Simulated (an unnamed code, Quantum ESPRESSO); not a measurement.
# Mode couplings of AlRh in the L11 ordering in a second program, part 4 of 6

Each step names its level of theory.

So far, highest frequency, solved or plainly interpolated (cm⁻¹): step 4 (phonons and couplings with ph.x: cold smearing of 0.2 eV) 348. The relaxed cell has a = 2.839, c = 11.853 Å (conventional setting).

The structure was built from a prototype and need not be the compound's stable phase.

## 6. Second program, linear response: cold smearing of 0.2 eV

Level of this step: DFT PBEsol, scalar-relativistic, plane waves, GBRV ultrasoft pseudopotentials (Quantum ESPRESSO).

ph.x gives each mode's frequency and linewidth; λ of a mode follows from Gaussian double-delta sums over the k mesh, here at four widths.

The input, ph.in:

```
phonons and couplings
&INPUTPH
  prefix          = 'x'
  outdir          = './tmp'
  tr2_ph          = 1.0d-15
  fildyn          = 'x.dyn'
  fildvscf        = 'dvscf'
  ldisp           = .true.
  nq1             = 2
  nq2             = 2
  nq3             = 2
  electron_phonon = 'simple'
  el_ph_ngauss    = 0
  el_ph_sigma     = 0.00734986
  el_ph_nsigma    = 4
  alpha_mix(1)    = 0.5
  amass(1)        = 26.9815
  amass(2)        = 102.9055
/
```

The run is started by

```console
$ OMP_NUM_THREADS=1 mpirun -n 4 ph.x -nk 4 -in ph.in > ph.x.log
```

Output:

```text
[banner, memory and clock lines left out]
Program PHONON v.7.5

     ./tmp/x.save/

     IMPORTANT: XC functional enforced from input :
     Exchange-correlation= PBESOL
                           (   1   4  10   8   0   0   0)
     Any further DFT definition will be discarded
     Please, verify this is what you really want

     G-vector sticks info

     negative rho (up, down):  5.636E-02 0.000E+00
     Reading collected, re-writing distributed wavefunctions in ./tmp/

     Dynamical matrices for ( 2, 2, 2)  uniform grid of q-points
     (   4 q-points):
       N         xq(1)         xq(2)         xq(3)
       1   0.000000000   0.000000000   0.000000000
       2   0.250935318   0.250935318  -0.814404134
       3   0.501870635  -0.563468817  -0.563468817
       4  -0.312533499  -0.312533499  -0.312533499

     Number and degeneracy of irreps per q-point
       N         xq(1)         xq(2)         xq(3)   N irreps
       1   0.000000000   0.000000000   0.000000000       4
        1   1   2   2
       2   0.250935318   0.250935318  -0.814404134       6
     No degeneracy
       3   0.501870635  -0.563468817  -0.563468817       6
     No degeneracy
       4  -0.312533499  -0.312533499  -0.312533499       4
        1   2   1   2

     Saving dvscf to file. Distribute only q points, not irreducible representations.

     Calculation of q =    0.0000000   0.0000000   0.0000000

     phonons and couplings

     bravais-lattice index     =            0
     lattice parameter (alat)  =       8.0836  a.u.
     unit-cell volume          =     186.1455 (a.u.)^3
     number of atoms/cell      =            2
     number of atomic types    =            2
     kinetic-energy cut-off    =      35.0000  Ry
     charge density cut-off    =     280.0000  Ry
     convergence threshold     =      1.0E-15
     beta                      =       0.5000
     number of iterations used =            4
     Exchange-correlation= PBESOL
                           (   1   4  10   8   0   0   0)

     celldm(1)=    8.08360  celldm(2)=    0.00000  celldm(3)=    0.00000
     celldm(4)=    0.00000  celldm(5)=    0.00000  celldm(6)=    0.00000

     crystal axes: (cart. coord. in units of alat)
               a(1) = (  0.8462  0.3768  0.3768 )
               a(2) = (  0.3768  0.8462  0.3768 )
               a(3) = (  0.3768  0.3768  0.8462 )

     reciprocal axes: (cart. coord. in units 2 pi/alat)
               b(1) = (  1.6288 -0.5019 -0.5019 )
               b(2) = ( -0.5019  1.6288 -0.5019 )
               b(3) = ( -0.5019 -0.5019  1.6288 )

     Atoms inside the unit cell:

     Cartesian axes

     site n.  atom      mass           positions (alat units)
        1  Al     26.9815   tau(    1) = (    0.00000    0.00000    0.00000  )
        2  Rh    102.9055   tau(    2) = (    0.79991    0.79991    0.79991  )

     Computing dynamical matrix for
                    q = (   0.0000000   0.0000000   0.0000000 )

     13 Sym.Ops. (with q -> -q+G )

     G cutoff =  463.4558  (  14733 G-vectors)     FFT grid: ( 45, 45, 45)
     G cutoff =  231.7279  (   5189 G-vectors)  smooth grid: ( 32, 32, 32)

     number of k points=    65  Marzari-Vanderbilt smearing, width (Ry)=  0.0147

     PseudoPot. # 1 for Al read from file:
     ./pseudo/Al.upf
     Pseudo is Ultrasoft + core correction, Zval =  3.0
     Using radial grid of  893 points,  3 beta functions with:
                l(1) =   0
                l(2) =   1
                l(3) =   2
     Q(r) pseudized with  8 coefficients,  rinner =    0.900   0.900   0.900
                                                       0.900   0.900

     PseudoPot. # 2 for Rh read from file:
     ./pseudo/Rh.upf
     Pseudo is Ultrasoft + core correction, Zval = 15.0
     Using radial grid of  969 points,  7 beta functions with:
                l(1) =   0
                l(2) =   0
                l(3) =   1
                l(4) =   1
                l(5) =   2
                l(6) =   2
                l(7) =   2
     Q(r) pseudized with  8 coefficients,  rinner =    1.200   1.200   1.200
                                                       1.200   1.200

     Mode symmetry, D_3d (-3m)  point group:

     Atomic displacements:
     There are    4 irreducible representations

     Representation     1      1 modes -  To be done

     Representation     2      1 modes -  To be done

     Representation     3      2 modes -  To be done

     Representation     4      2 modes -  To be done

     Alpha used in Ewald sum =   2.8000

     negative rho (up, down):  5.636E-02 0.000E+00

     Representation #   1 mode #   1

     Self-consistent Calculation

     Pert. #  1: Fermi energy shift (Ry) =     0.0000E+00     0.0000E+00

      thresh= 1.000E-02 alpha_mix =  0.500 |ddv_scf|^2 =  1.114E-06

     Pert. #  1: Fermi energy shift (Ry) =     0.0000E+00     0.0000E+00

      thresh= 1.055E-04 alpha_mix =  0.500 |ddv_scf|^2 =  1.646E-07

     Pert. #  1: Fermi energy shift (Ry) =     0.0000E+00     0.0000E+00

      thresh= 4.057E-05 alpha_mix =  0.500 |ddv_scf|^2 =  9.523E-09

     Pert. #  1: Fermi energy shift (Ry) =     0.0000E+00     0.0000E+00

      thresh= 9.758E-06 alpha_mix =  0.500 |ddv_scf|^2 =  4.140E-11

     Pert. #  1: Fermi energy shift (Ry) =     0.0000E+00     0.0000E+00

      thresh= 6.435E-07 alpha_mix =  0.500 |ddv_scf|^2 =  1.953E-12

     Pert. #  1: Fermi energy shift (Ry) =     0.0000E+00     0.0000E+00

      thresh= 1.398E-07 alpha_mix =  0.500 |ddv_scf|^2 =  1.329E-13

     Pert. #  1: Fermi energy shift (Ry) =     0.0000E+00     0.0000E+00

      thresh= 3.646E-08 alpha_mix =  0.500 |ddv_scf|^2 =  3.442E-16

     End of self-consistent calculation

     Convergence has been achieved

     Representation #   2 mode #   2

     Self-consistent Calculation

     Pert. #  1: Fermi energy shift (Ry) =     0.0000E+00     0.0000E+00

      thresh= 1.000E-02 alpha_mix =  0.500 |ddv_scf|^2 =  1.265E-04

     Pert. #  1: Fermi energy shift (Ry) =     0.0000E+00     0.0000E+00

      thresh= 1.125E-03 alpha_mix =  0.500 |ddv_scf|^2 =  1.581E-05

     Pert. #  1: Fermi energy shift (Ry) =     0.0000E+00     0.0000E+00

      thresh= 3.976E-04 alpha_mix =  0.500 |ddv_scf|^2 =  6.973E-08

     Pert. #  1: Fermi energy shift (Ry) =     0.0000E+00     0.0000E+00

      thresh= 2.641E-05 alpha_mix =  0.500 |ddv_scf|^2 =  7.177E-10

     Pert. #  1: Fermi energy shift (Ry) =     0.0000E+00     0.0000E+00

      thresh= 2.679E-06 alpha_mix =  0.500 |ddv_scf|^2 =  2.146E-11

     Pert. #  1: Fermi energy shift (Ry) =     0.0000E+00     0.0000E+00

      thresh= 4.632E-07 alpha_mix =  0.500 |ddv_scf|^2 =  8.922E-13

[...]
PseudoPot. # 2 for Rh read from file:
     ./pseudo/Rh.upf
     Pseudo is Ultrasoft + core correction, Zval = 15.0
     Using radial grid of  969 points,  7 beta functions with:
[...]
Q(r) pseudized with  8 coefficients,  rinner =    1.200   1.200   1.200
                                                       1.200   1.200

     atomic species   valence    mass     pseudopotential
     Al                3.00    26.98150     Al( 1.00)
     Rh               15.00   102.90550     Rh( 1.00)

     12 Sym. Ops., with inversion, found

   Cartesian axes

     site n.     atom                  positions (alat units)
         1        Al     tau(   1) = (   0.0000000   0.0000000   0.0000000  )
         2        Rh     tau(   2) = (   0.7999143   0.7999143   0.7999143  )

     number of k points=   130  Marzari-Vanderbilt smearing, width (Ry)=  0.0147

     Number of k-points >= 100: set verbosity='high' to print them.

     Dense  grid:    14733 G-vectors     FFT dimensions: (  45,  45,  45)

     Smooth grid:     5189 G-vectors     FFT dimensions: (  32,  32,  32)

     The potential is recalculated from file :
     ./tmp/_ph0/x.q_4/x.save/charge-density

     negative rho (up, down):  5.636E-02 0.000E+00
     Starting wfcs are   16 atomic +    2 random wfcs

     Band Structure Calculation
     Davidson diagonalization with overlap

     ethr =  5.56E-11,  avg # of iterations = 14.0

     End of band structure calculation

     Number of k-points >= 100: set verbosity='high' to print the bands.

     the Fermi energy is    15.0975 ev

     Writing config to output data dir ./tmp/_ph0/x.q_4/x.save/ :
     XML data file

     phonons and couplings

     bravais-lattice index     =            0
     lattice parameter (alat)  =       8.0836  a.u.
     unit-cell volume          =     186.1455 (a.u.)^3
     number of atoms/cell      =            2
     number of atomic types    =            2
     kinetic-energy cut-off    =      35.0000  Ry
     charge density cut-off    =     280.0000  Ry
     convergence threshold     =      1.0E-15
     beta                      =       0.5000
     number of iterations used =            4
     Exchange-correlation= PBESOL
                           (   1   4  10   8   0   0   0)

     celldm(1)=    8.08360  celldm(2)=    0.00000  celldm(3)=    0.00000
     celldm(4)=    0.00000  celldm(5)=    0.00000  celldm(6)=    0.00000

     crystal axes: (cart. coord. in units of alat)
               a(1) = (  0.8462  0.3768  0.3768 )
               a(2) = (  0.3768  0.8462  0.3768 )
               a(3) = (  0.3768  0.3768  0.8462 )

     reciprocal axes: (cart. coord. in units 2 pi/alat)
               b(1) = (  1.6288 -0.5019 -0.5019 )
               b(2) = ( -0.5019  1.6288 -0.5019 )
               b(3) = ( -0.5019 -0.5019  1.6288 )

     Atoms inside the unit cell:

     Cartesian axes

     site n.  atom      mass           positions (alat units)
        1  Al     26.9815   tau(    1) = (    0.00000    0.00000    0.00000  )
        2  Rh    102.9055   tau(    2) = (    0.79991    0.79991    0.79991  )

     Computing dynamical matrix for
                    q = (  -0.3125335  -0.3125335  -0.3125335 )

     13 Sym.Ops. (with q -> -q+G )

     G cutoff =  463.4558  (  14733 G-vectors)     FFT grid: ( 45, 45, 45)
     G cutoff =  231.7279  (   5189 G-vectors)  smooth grid: ( 32, 32, 32)

     number of k points=   130  Marzari-Vanderbilt smearing, width (Ry)=  0.0147

     PseudoPot. # 1 for Al read from file:
     ./pseudo/Al.upf
     Pseudo is Ultrasoft + core correction, Zval =  3.0
     Using radial grid of  893 points,  3 beta functions with:
[...]
l(3) =   2
     Q(r) pseudized with  8 coefficients,  rinner =    0.900   0.900   0.900
                                                       0.900   0.900

     PseudoPot. # 2 for Rh read from file:
     ./pseudo/Rh.upf
     Pseudo is Ultrasoft + core correction, Zval = 15.0
     Using radial grid of  969 points,  7 beta functions with:
                l(1) =   0
                l(2) =   0
                l(3) =   1
                l(4) =   1
                l(5) =   2
                l(6) =   2
                l(7) =   2
     Q(r) pseudized with  8 coefficients,  rinner =    1.200   1.200   1.200
                                                       1.200   1.200

     Mode symmetry, D_3d (-3m)  point group:

     Atomic displacements:
     There are    4 irreducible representations

     Representation     1      1 modes -  To be done

     Representation     2      2 modes -  To be done

     Representation     3      1 modes -  To be done

     Representation     4      2 modes -  To be done

     Alpha used in Ewald sum =   2.8000

     negative rho (up, down):  5.636E-02 0.000E+00

     Representation #   1 mode #   1

     Self-consistent Calculation

[...]
End of self-consistent calculation

     Convergence has been achieved

     Representation #   2 modes #   2   3

     Self-consistent Calculation

[...]
End of self-consistent calculation

     Convergence has been achieved

     Representation #   3 mode #   4

     Self-consistent Calculation

[...]
thresh= 5.385E-08 alpha_mix =  0.500 |ddv_scf|^2 =  1.930E-14

      thresh= 1.389E-08 alpha_mix =  0.500 |ddv_scf|^2 =  8.148E-16

     End of self-consistent calculation

     Convergence has been achieved

     Representation #   4 modes #   5   6

     Self-consistent Calculation

      thresh= 1.000E-02 alpha_mix =  0.500 |ddv_scf|^2 =  2.794E-08

      thresh= 1.672E-05 alpha_mix =  0.500 |ddv_scf|^2 =  6.321E-09

      thresh= 7.951E-06 alpha_mix =  0.500 |ddv_scf|^2 =  1.335E-11

      thresh= 3.653E-07 alpha_mix =  0.500 |ddv_scf|^2 =  1.082E-13

      thresh= 3.289E-08 alpha_mix =  0.500 |ddv_scf|^2 =  1.269E-14

      thresh= 1.126E-08 alpha_mix =  0.500 |ddv_scf|^2 =  7.457E-16

     End of self-consistent calculation

     Convergence has been achieved

     Number of q in the star =    1
     List of q in the star:
          1  -0.312533499  -0.312533499  -0.312533499

     Diagonalizing the dynamical matrix

     q = (   -0.312533499  -0.312533499  -0.312533499 )

 **************************************************************************
     freq (    1) =       1.854833 [THz] =      61.870564 [cm-1]
     freq (    2) =       1.854833 [THz] =      61.870564 [cm-1]
     freq (    3) =       5.184393 [THz] =     172.932751 [cm-1]
     freq (    4) =       5.587077 [THz] =     186.364835 [cm-1]
     freq (    5) =       5.587077 [THz] =     186.364835 [cm-1]
     freq (    6) =      10.444136 [THz] =     348.378889 [cm-1]
 **************************************************************************

     Mode symmetry, D_3d (-3m)  point group:

     freq (   1-   2) =         61.9  [cm-1]   --> E_g  L_3
     freq (   3-   3) =        172.9  [cm-1]   --> A_1g L_1
     freq (   4-   5) =        186.4  [cm-1]   --> E_u  L_3'
     freq (   6-   6) =        348.4  [cm-1]   --> A_2u L_2'

     Gaussian Broadening:   0.007 Ry, ngauss=   0
     DOS = 13.542139 states/spin/Ry/Unit Cell at Ef= 15.073209 eV
     double delta at Ef =677.501768
[...]
Gaussian Broadening:   0.015 Ry, ngauss=   0
     DOS = 11.574571 states/spin/Ry/Unit Cell at Ef= 15.099057 eV
     double delta at Ef =466.582156
[...]
Gaussian Broadening:   0.022 Ry, ngauss=   0
     DOS = 10.208307 states/spin/Ry/Unit Cell at Ef= 15.117432 eV
     double delta at Ef =332.462070
[...]
lambda(    5)=  0.0111   gamma=    3.38 GHz
     lambda(    6)=  0.0556   gamma=   59.09 GHz

     Gaussian Broadening:   0.029 Ry, ngauss=   0
     DOS =  9.490850 states/spin/Ry/Unit Cell at Ef= 15.130126 eV
     double delta at Ef =258.959766
     lambda(    1)=  0.3195   gamma=    9.96 GHz
     lambda(    2)=  0.3195   gamma=    9.96 GHz
     lambda(    3)=  0.0423   gamma=   10.31 GHz
     lambda(    4)=  0.0097   gamma=    2.73 GHz
     lambda(    5)=  0.0097   gamma=    2.73 GHz
     lambda(    6)=  0.0466   gamma=   46.07 GHz
```

Numbers from this step:

```yaml
omega_log_against_width: 15.51, 14.14, 14.47, 14.74 meV, at widths 0.1 to 0.4 eV
```

As ph.x prints them, no sum rule imposed; at the zone centre the sum is no linewidth. Double-delta sums:

| q1 | q2 | q3 | star | mode | omega (meV) | lambda_q, sigma 0.1 eV | lambda_q, sigma 0.2 eV | lambda_q, sigma 0.3 eV | lambda_q, sigma 0.4 eV | half width at sigma 0.2 (meV) |
| --- | --- | --- | --- | --- | --- | --- | --- | --- | --- | --- |
| 0 | 0 | 0 | 1 | 1 | -0.8086 | 0 | 0 | 0 | 0 | 0 |
| 0 | 0 | 0 | 1 | 2 | -0.8086 | 0 | 0 | 0 | 0 | 0 |
| 0 | 0 | 0 | 1 | 3 | 0.4817 | 0 | 0 | 0 | 0 | 0 |
| 0 | 0 | 0 | 1 | 4 | 23.42 | 0.0016 | 0.0013 | 0.001 | 0.001 | 0.00182 |
| 0 | 0 | 0 | 1 | 5 | 23.42 | 0.0016 | 0.0013 | 0.001 | 0.001 | 0.00182 |
| 0 | 0 | 0 | 1 | 6 | 42.81 | 0 | 0 | 0 | 2.00e-4 | 0 |
| 0 | 0 | 0.5 | 3 | 1 | 16.37 | 0.0703 | 0.0903 | 0.1008 | 0.1036 | 0.06472 |
| 0 | 0 | 0.5 | 3 | 2 | 17.58 | 0.1031 | 0.0552 | 0.0559 | 0.0635 | 0.04553 |
| 0 | 0 | 0.5 | 3 | 3 | 23.99 | 0.1633 | 0.1332 | 0.1263 | 0.1167 | 0.2049 |
| 0 | 0 | 0.5 | 3 | 4 | 30.11 | 0.0283 | 0.0117 | 0.0081 | 0.007 | 0.02845 |
| 0 | 0 | 0.5 | 3 | 5 | 40.85 | 0.0242 | 0.0219 | 0.0175 | 0.0151 | 0.09752 |
| 0 | 0 | 0.5 | 3 | 6 | 42.1 | 0.1124 | 0.0788 | 0.0655 | 0.0604 | 0.3733 |
| 0 | 0.5 | 0.5 | 3 | 1 | 11.07 | 0.1981 | 0.4037 | 0.3806 | 0.3464 | 0.1322 |
| 0 | 0.5 | 0.5 | 3 | 2 | 14.24 | 0.1562 | 0.1143 | 0.0967 | 0.0979 | 0.06195 |
| 0 | 0.5 | 0.5 | 3 | 3 | 18.54 | 0.181 | 0.1714 | 0.1522 | 0.136 | 0.1574 |
| 0 | 0.5 | 0.5 | 3 | 4 | 29.41 | 0.0173 | 0.0111 | 0.0093 | 0.009 | 0.02568 |
| 0 | 0.5 | 0.5 | 3 | 5 | 39.78 | 0.0131 | 0.0121 | 0.0109 | 0.01 | 0.05112 |
| 0 | 0.5 | 0.5 | 3 | 6 | 42.19 | 0.0076 | 0.0095 | 0.0078 | 0.0068 | 0.04537 |
| 0.5 | 0.5 | 0.5 | 1 | 1 | 7.671 | 0.5907 | 0.5752 | 0.4081 | 0.3195 | 0.09045 |
| 0.5 | 0.5 | 0.5 | 1 | 2 | 7.671 | 0.5907 | 0.5752 | 0.4081 | 0.3195 | 0.09045 |
| 0.5 | 0.5 | 0.5 | 1 | 3 | 21.44 | 0.2361 | 0.0954 | 0.0564 | 0.0423 | 0.1172 |
| 0.5 | 0.5 | 0.5 | 1 | 4 | 23.11 | 0.0186 | 0.0123 | 0.0111 | 0.0097 | 0.01758 |
| 0.5 | 0.5 | 0.5 | 1 | 5 | 23.11 | 0.0186 | 0.0123 | 0.0111 | 0.0097 | 0.01758 |
| 0.5 | 0.5 | 0.5 | 1 | 6 | 43.19 | 0.0638 | 0.0648 | 0.0556 | 0.0466 | 0.3232 |

Mean over the q mesh without its centre; few wavevectors enter, so none of the widths can be taken as converged. The coupling constant λ, lambda by Gaussian width:

| Gaussian width (eV) | coupling constant λ, lambda |
| --- | --- |
| 0.100 | 0.678 |
| 0.200 | 0.668 |
| 0.300 | 0.578 |
| 0.400 | 0.523 |

λ runs from 0.678 at 0.1 eV to 0.523 at 0.4 eV.

(Part 4 of 6 ends here.)

[Logs are printed without paths, hosts, clocks, repeated set-up lines and the standing remarks that a program may print on its own settings, such as how far it seeks lower states.]

[Hosts, paths, dates, database ids (printed as entryN), source tags and the programs' standing remarks are cut or masked in the printed files.]
